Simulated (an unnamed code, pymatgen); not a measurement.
**What cell gives these lines?**

A single-phase powder gives the lines below with Co Kα (mean) X-rays, λ = 1.79026 Å. It contains Ag, Co and S.

Simulated with pymatgen: kinematic powder X-ray diffraction, neutral independent atoms without anomalous dispersion, Lorentz-polarisation factor of an unpolarised beam without monochromator; no thermal factor. Listed are lines of intensity 2 or more between 10° and 110°.

```tsv
2θ (°)	I
29.310	39.7
35.684	2.5
36.462	100.0
38.717	54.8
42.248	7.0
44.604	7.9
52.249	38.0
58.384	35.7
60.794	4.2
64.104	33.7
65.152	15.8
72.017	18.4
76.055	11.2
77.468	7.0
81.448	8.1
87.193	8.9
89.303	5.8
92.237	10.5
94.319	8.1
98.224	6.3
98.750	4.1
98.966	8.2
108.800	13.4
```

Find the lattice, the cell and the symmetry.

A cell with hexagonal axes accounts for every line: 1/d² = 4(h² + hk + k²)/(3a²) + l²/c². Least squares over the listed lines gives 4/(3a²) = 0.117161 and 1/c² = 0.004993 Å⁻².

| 2θ (°) | 1/d² obs | hkl | 1/d² calc |
| --- | --- | --- | --- |
| 29.310 | 0.07988 | 004 | 0.07988 |
| 35.684 | 0.11716 | 100 | 0.11716 |
| 36.462 | 0.12215 | 101 | 0.12215 |
| 38.717 | 0.13713 | 102 | 0.13713 |
| 42.248 | 0.16209 | 103 | 0.16209 |
| 44.604 | 0.17973 | 006 | 0.17974 |
| 52.249 | 0.24198 | 105 | 0.24198 |
| 58.384 | 0.29689 | 106 | 0.29690 |
| 60.794 | 0.31953 | 008 | 0.31953 |
| 64.104 | 0.35149 | 110 | 0.35148 |
| 65.152 | 0.36180 | 107 | 0.36180 |
| 72.017 | 0.43136 | 114 | 0.43136 |
| 76.055 | 0.47364 | 201 | 0.47364 |
| 77.468 | 0.48862 | 202 | 0.48861 |
| 81.448 | 0.53122 | 116 | 0.53122 |
| 87.193 | 0.59346 | 205 | 0.59346 |
| 89.303 | 0.61643 | 1 0 10 | 0.61643 |
| 92.237 | 0.64838 | 206 | 0.64838 |
| 94.319 | 0.67101 | 118 | 0.67101 |
| 98.224 | 0.71328 | 207 | 0.71328 |
| 98.750 | 0.71895 | 0 0 12 | 0.71894 |
| 98.966 | 0.72127 | 1 0 11 | 0.72127 |
| 108.800 | 0.82512 | 211 | 0.82512 |

Cell: a = 3.3735 Å, c = 14.1525 Å; volume 139.5 Å³.

In the true structure no condition holds for general hkl: the lattice is primitive. Further conditions: hhl: l=2n (conditions on zones mark glide planes, those on rows screw axes). Absences alone leave P31c, P-31c, P6_3mc, P-62c and P6_3/mmc; intensities must choose among them.

The lines alone don't give the cell's content. In the model, 2 formula units of CoAgS2 fill the cell, 17.4 Å³ a site, density 5.50 g/cm³.

The pattern was computed from this structure, CoAgS2, P6_3/mmc (no. 194):

| site | atom | x | y | z |
| --- | --- | --- | --- | --- |
| 2c | Ag | 1/3 | 2/3 | 1/4 |
| 2a | Co | 0 | 0 | 0 |
| 4f | S | 1/3 | 2/3 | 0.0801 |

A made-up structure: cell and coordinates come from a PBE relaxation of a made-up starting structure.

Run times and hardware (CoAgS2), all on 4 threads of AMD EPYC 9B45 (Zen 5), shared host:

| program | run | level | atoms | k-mesh | cutoff | wall time |
| --- | --- | --- | --- | --- | --- | --- |
| pymatgen | X-ray powder pattern | – | – | – | – | 0.81 s |
| unnamed code | cell relaxation | PBE, spin-polarised | 8 | 9×9×2 | 420 eV | 19 s |

[Logs are printed without paths, hosts, clocks, repeated set-up lines and the standing remarks that a program may print on its own settings, such as how far it seeks lower states.]

[A formula made up here can match a known compound.]
